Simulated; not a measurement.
# Simulated STM of Pt(100)-p(2x2)-S, hollow site, part 3 of 3

What would an STM show on Pt(100)-p(2x2)-S, hollow site at several biases?

Plane-wave DFT, PBE-D3(BJ), built-in PAW (the session's first sound run).

So far. Step 2 (Relaxing the slab): The work function of the upper face is 5.30 eV. Step 3 (Images and spectra): Over the biases and setpoints the corrugation runs from 0.49 to 1.1 Å.

### 4. The same run with other settings

Level of this step: plane-wave DFT, PBE-D3(BJ), built-in PAW; Tersoff-Hamann images.

A run with a changed input: it repeats the earlier run that gave the images with kpoints.mp_grid.grid from [12, 12, 1] to [3, 3, 1]; its output block differs too.

Input file input.yaml:

```yaml
crystal:
  lattice:
    - [5.5437171645, 0.0, 0.0]
    - [0.0, 5.5437171645, 0.0]
    - [0.0, 0.0, 24.3628432149]
  atoms:
    - { symbol: Pt, position: [0.25, 0.25, 0.3488919551] }
    - { symbol: Pt, position: [0.25, 0.75, 0.3488919551] }
    - { symbol: Pt, position: [0.75, 0.25, 0.3488919551] }
    - { symbol: Pt, position: [0.75, 0.75, 0.3488919551] }
    - { symbol: Pt, position: [0.0, 0.0, 0.4293423353] }
    - { symbol: Pt, position: [0.0, 0.5, 0.4293423353] }
    - { symbol: Pt, position: [0.5, 0.0, 0.4293423353] }
    - { symbol: Pt, position: [0.5, 0.5, 0.4293423353] }
    - { symbol: Pt, position: [0.25, 0.25, 0.5083802216] }
    - { symbol: Pt, position: [0.25, 0.75, 0.5100695284] }
    - { symbol: Pt, position: [0.75, 0.25, 0.5100695284] }
    - { symbol: Pt, position: [0.75, 0.75, 0.5136871089] }
    - { symbol: Pt, position: [-0.0035475409, -0.0035475409, 0.5935920424] }
    - { symbol: Pt, position: [-0.0035475409, 0.5035475409, 0.5935920424] }
    - { symbol: Pt, position: [0.5035475409, -0.0035475409, 0.5935920424] }
    - { symbol: Pt, position: [0.5035475409, 0.5035475409, 0.5935920424] }
    - { symbol: S, position: [0.25, 0.25, 0.6454490021] }
kpoints:
  mp_grid: { grid: [3, 3, 1] }
hamiltonian:
  xc: pbe
  dispersion: d3bj
scf:
  occupations: { method: fermi_dirac, width: 0.05 }
  convergence: { dr2_threshold: 1.0e-09 }
  n_extra_bands: 33
efield:
  axis: 3
  dipole_correction: true
  ramp_position: 0.97
  ramp_width: 0.06
output:
  band_densities: [{ e_range: [-0.7, 0] }, { e_range: [0, 0.7] }]
  write_potential: true
  write_density: true
  volumetric_format: npy
```

The run is started by

```console
$ dft run input.yaml --threads 8 --pin off --max-ram 12288MiB --backend cpu --events-out ev --progress --plain --runs-dir out
```

Numbers of over 12 decimals in the logs are rounded to 6 here.

The program printed:

```text
[...]
Crystal: 17 atoms, lattice volume = 748.738 Å³
Basis set: ecut = 420 eV, 14669 PW (Γ)
Bands: 180, of which v1, the nominal top of the filled ones, is band 147 counted from 1 (146 counted from 0)
Symmetry: 8 space group operations
[...]
k-points: 3 of 9
[...]
SCF iter   1: F=—  HF=-201275.716589 eV  |F-HF|=—  |Δ(HF+E_count)|=         —  Δρ=1.21e-2  dr2=1.51e1  ethr=1.77e-3  p=-0.039 e·Å  D=-9.36e-3 V/Å  ΔV_dip=0.23 eV  dr2_dipole=5.62e0  V_vac-E_F(+/−)=5.34/5.11 eV  ⟨swp⟩=8.0  Hψ=2347  notcnv=0  defer=30
[...]
SCF iter  15: F=-201275.461237 eV  HF=-201275.461237 eV  |F-HF|=9.31e-10  |Δ(HF+E_count)|=   8.32e-9  Δρ=2.29e-7  dr2=8.35e-10  ethr=1.00e-12  p=0.059 e·Å  D=1.42e-2 V/Å  ΔV_dip=-0.35 eV  dr2_dipole=3.39e-12  V_vac-E_F(+/−)=5.29/5.63 eV  ⟨swp⟩=15.0  Hψ=2597  notcnv=0
SCF 1 converged in 15 iterations: F = -201275.461237 eV  dr2 = 8.35e-10
[...]
SCF converged after 15 iterations
Free energy (F): -201275.461237 eV
[...]
Internal energy: -201275.203880 eV  (E = F + TS)
E sigma→0 (E₀):  -201275.332558 eV
Entropy (-TS):   -0.257357 eV (-15.139 meV/atom)
Fermi energy:    4.111683 eV
Dipole field:    D = 0.014232 V/Å  (p = 0.058889 e·Å, saw-weighted, corrected)
Work function:   Φ+ = 5.2852 eV   Φ− = 5.6319 eV
[...]
--- Band table (eV) ---
  k-point 0: bands = [... 143 lower, 4.1506, 4.2339, 4.4227, 4.4227, 4.6178, 4.6767, 4.7039, 4.8915, ... 29 higher]
  k-point 1: bands = [... 143 lower, 3.9759, 4.0298, 4.0432, 4.1397, 4.1771, 4.2006, 4.3632, 4.4002, ... 29 higher]
  k-point 2: bands = [... 143 lower, 3.5172, 3.5362, 3.6597, 3.7218, 4.0114, 4.0658, 4.1866, 4.2011, ... 29 higher]
--- Band densities, each state counted as filled ---
  window                                       electrons  max residual (eV)  cut levels
  e_range: [-0.7, 0]                           17.111111             2.1e-6           0
  e_range: [0, 0.7]                            10.888889             4.9e-4           0
```

The job ended after 9.9 s (8 threads of Arm Neoverse V2, shared host; peak memory 1.9 GiB; 74 s of CPU time).

| quantity | this run | earlier run | difference |
| --- | --- | --- | --- |
| work function, upper face (eV) | 5.285 | 5.296 | -0.011 |
| work function, lower face (eV) | 5.632 | 5.674 | -0.042 |
| dipole along the normal (e·Å) | 0.05889 | 0.06411 | -0.0052 |
| decay constant at -0.7 V (Å⁻¹) | 1.432 | 1.398 | 0.035 |
| corrugation at -0.7 V, setpoint from 2.5 Å (Å) | 1.149 | 1.047 | 0.10 |
| decay constant at +0.7 V (Å⁻¹) | 1.242 | 1.251 | -0.0092 |
| corrugation at +0.7 V, setpoint from 2.5 Å (Å) | 1.198 | 1.069 | 0.13 |

What moves beyond 0.01 in its unit (for the dipole 0.5 % and 5e-5 e·Å, for corrugations under 0.1 Å a tenth of their size): dipole along the normal (-0.00522 e·Å), corrugation at +0.7 V, setpoint from 2.5 Å (+0.129 Å), corrugation at -0.7 V, setpoint from 2.5 Å (+0.103 Å), work function, lower face (-0.0418 eV) and decay constant at -0.7 V (+0.0349 Å⁻¹), among others.

The change shows in the results, which are not taken further.

### 5. A changed input: scf.mixing.preconditioner = "none"

Another changed input: it repeats the earlier run that gave the images with scf.mixing.preconditioner to none; its output block differs too.

Edit input.yaml of step 4 so:

```diff
@@ -24,3 +24,3 @@
 kpoints:
-  mp_grid: { grid: [3, 3, 1] }
+  mp_grid: { grid: [12, 12, 1] }
 hamiltonian:
@@ -32,2 +32,3 @@
   n_extra_bands: 33
+  mixing: { preconditioner: none }
 efield:
```

The program printed:

```text
[...]
Crystal: 17 atoms, lattice volume = 748.738 Å³
Basis set: ecut = 420 eV, 14669 PW (Γ)
Bands: 180, of which v1, the nominal top of the filled ones, is band 147 counted from 1 (146 counted from 0)
Symmetry: 8 space group operations
[...]
k-points: 28 of 144
[...]
SCF iter   1: F=—  HF=-201275.326927 eV  |F-HF|=—  |Δ(HF+E_count)|=         —  Δρ=1.14e-2  dr2=1.53e1  ethr=1.77e-3  p=-0.039 e·Å  D=-9.36e-3 V/Å  ΔV_dip=0.23 eV  dr2_dipole=5.79e0  V_vac-E_F(+/−)=5.32/5.10 eV  ⟨swp⟩=7.7  Hψ=21385  notcnv=0  defer=378
[...]
SCF iter  32: F=-201275.081156 eV  HF=-201275.081156 eV  |F-HF|=8.15e-10  |Δ(HF+E_count)|=  4.37e-10  Δρ=1.59e-7  dr2=3.43e-10  ethr=1.00e-12  p=0.064 e·Å  D=1.55e-2 V/Å  ΔV_dip=-0.38 eV  dr2_dipole=1.18e-11  V_vac-E_F(+/−)=5.30/5.67 eV  ⟨swp⟩=17.8  Hψ=23861  notcnv=0
SCF 1 converged in 32 iterations: F = -201275.081156 eV  dr2 = 3.43e-10
[...]
SCF converged after 32 iterations
Stability not checked: this state was not tested for a lower state beside it, because the mixer in use, unlike msr1, does not test its closes by its own steps (another_mixer; see scf.mixing.algorithm and scf.lower_state_search)
Free energy (F): -201275.081156 eV
[...]
Internal energy: -201274.834051 eV  (E = F + TS)
E sigma→0 (E₀):  -201274.957604 eV
Entropy (-TS):   -0.247105 eV (-14.536 meV/atom)
Fermi energy:    4.104334 eV
Dipole field:    D = 0.015488 V/Å  (p = 0.064086 e·Å, saw-weighted, corrected)
Work function:   Φ+ = 5.2964 eV   Φ− = 5.6737 eV
[...]
--- Band table (eV; the first three rows and the last of 28) ---
  k-point 0: bands = [... 143 lower, 4.1299, 4.1941, 4.4014, 4.4014, 4.6022, 4.6470, 4.6819, 4.8433, ... 29 higher]
  k-point 1: bands = [... 143 lower, 4.1575, 4.2249, 4.3699, 4.4787, 4.5624, 4.6052, 4.6217, 4.7525, ... 29 higher]
  k-point 2: bands = [... 143 lower, 4.0705, 4.0773, 4.1960, 4.3238, 4.3710, 4.4950, 4.5606, 4.6523, ... 29 higher]
  k-point 27: bands = [... 143 lower, 3.1493, 3.3752, 3.6760, 3.6760, 4.1208, 4.1640, 4.1691, 4.1931, ... 29 higher]
--- Band densities, each state counted as filled ---
  window                                       electrons  max residual (eV)  cut levels
  e_range: [-0.7, 0]                           18.027778             3.5e-6           0
  e_range: [0, 0.7]                            10.888889             1.8e-4           0
```

Elapsed: 2.6 min, on 8 threads; peak memory 6.8 GiB; 21 min of CPU time.

Numbers from this step:

```yaml
dipole_along_the_normal: 0.06409 e·Å
step_between_the_vacuum_levels: -0.3773 eV
```

Tip height over the top atom over a1 and a2. Constant current at the density 4.400e-05 e/Å^3, sample bias -0.7 V.

Ten even steps from '0' (1.97 Å) to '9' (3.02 Å):
```
33334443333222222222
22222222222222222222
22111011122222222222
21100000112222222222
21100000112222222222
21100000112222222222
22111011122222222222
22222222222222222222
33334443333222222222
34455555443322222223
45667776654322111223
46778887764321111123
56789998765321000123
57899999875421000124
57899999875420000024
57899999875421000124
56789998765321000123
46778887764321111123
45667776654322111223
34455555443322222223
```
Columns: a1 from 0 to 0.95; rows upwards: a2 from 0 to 0.95.

Tip height over the top atom over a1 and a2. Constant current at the density 6.552e-05 e/Å^3, sample bias +0.7 V.

Ten even steps from '0' (1.95 Å) to '9' (3.02 Å):
```
23445554432211111112
22233333222111111111
11111111111111000111
11000000011110000011
10000000001110000011
11000000011110000011
11111111111111000111
22233333222111111111
23445554432211111112
34566666543221111122
45677777654321101123
56788888765421000124
67889998876431000134
67899999876531000135
67899999876531000135
67899999876531000135
67889998876431000134
56788888765421000124
45677777654321101123
34566666543221111122
```
Columns: a1 from 0 to 0.95; rows upwards: a2 from 0 to 0.95.

| quantity | this run | earlier run | difference |
| --- | --- | --- | --- |
| work function, upper face (eV) | 5.296 | 5.296 | 5.7e-5 |
| work function, lower face (eV) | 5.674 | 5.674 | -7.5e-5 |
| dipole along the normal (e·Å) | 0.06409 | 0.06411 | -2.2e-5 |
| decay constant at -0.7 V (Å⁻¹) | 1.398 | 1.398 | -6.6e-6 |
| corrugation at -0.7 V, setpoint from 2.5 Å (Å) | 1.047 | 1.047 | -9.1e-7 |
| decay constant at +0.7 V (Å⁻¹) | 1.251 | 1.251 | -1.8e-5 |
| corrugation at +0.7 V, setpoint from 2.5 Å (Å) | 1.069 | 1.069 | -1.5e-6 |

Nothing in the table moves by 0.01 in its unit (for the dipole 0.5 % and 5e-5 e·Å). The run took 32 SCF cycles against 15.

### 6. Results

| Item | Value |
| --- | --- |
| work function | 5.30 eV |
| filled states, sample bias -0.2 V, setpoint the mean density at 2.5 Å | corrugation 1.1 Å, highest over S |
| filled states, sample bias -0.2 V, setpoint the mean density at 4 Å | corrugation 0.71 Å, highest over S |
| filled states, sample bias -0.7 V, setpoint the mean density at 2.5 Å | corrugation 1.0 Å, highest over S |
| filled states, sample bias -0.7 V, setpoint the mean density at 4 Å | corrugation 0.66 Å, highest over S |
| filled states, sample bias -1.5 V, setpoint the mean density at 2.5 Å | corrugation 1.0 Å, highest over S |
| filled states, sample bias -1.5 V, setpoint the mean density at 4 Å | corrugation 0.64 Å, highest over S |
| empty states, sample bias +0.2 V, setpoint the mean density at 2.5 Å | corrugation 1.1 Å, highest over S |
| empty states, sample bias +0.2 V, setpoint the mean density at 4 Å | corrugation 0.61 Å, highest over S |
| empty states, sample bias +0.7 V, setpoint the mean density at 2.5 Å | corrugation 1.1 Å, highest over S |
| empty states, sample bias +0.7 V, setpoint the mean density at 4 Å | corrugation 0.68 Å, highest over S |
| empty states, sample bias +1.5 V, setpoint the mean density at 2.5 Å | corrugation 0.99 Å, highest over S |
| empty states, sample bias +1.5 V, setpoint the mean density at 4 Å | corrugation 0.49 Å, highest over S |

In words: The bright spots lie over S in the filled states and over S in the empty states, with corrugations from 0.49 to 1.1 Å. Between 3 and 5 Å the density falls as exp(−2κz) with κ from 1.22 to 1.42 Å⁻¹, so the current drops by a factor of 11 to 17 per ångström. The Tersoff-Hamann model takes an s-wave tip and leaves out forces between tip and sample. Images nearer than 3 Å are at the edge of what it can describe. The in-plane cell was held at the value typed in, not relaxed. Spin-orbit coupling is left out, which matters for the bands of elements this heavy.

[Logs are printed without paths, hosts, clocks, repeated set-up lines and the standing remarks that a program may print on its own settings, such as how far it seeks lower states.]

[Hosts, paths, dates, database ids (printed as entryN), source tags and the programs' standing remarks are cut or masked in the printed files.]
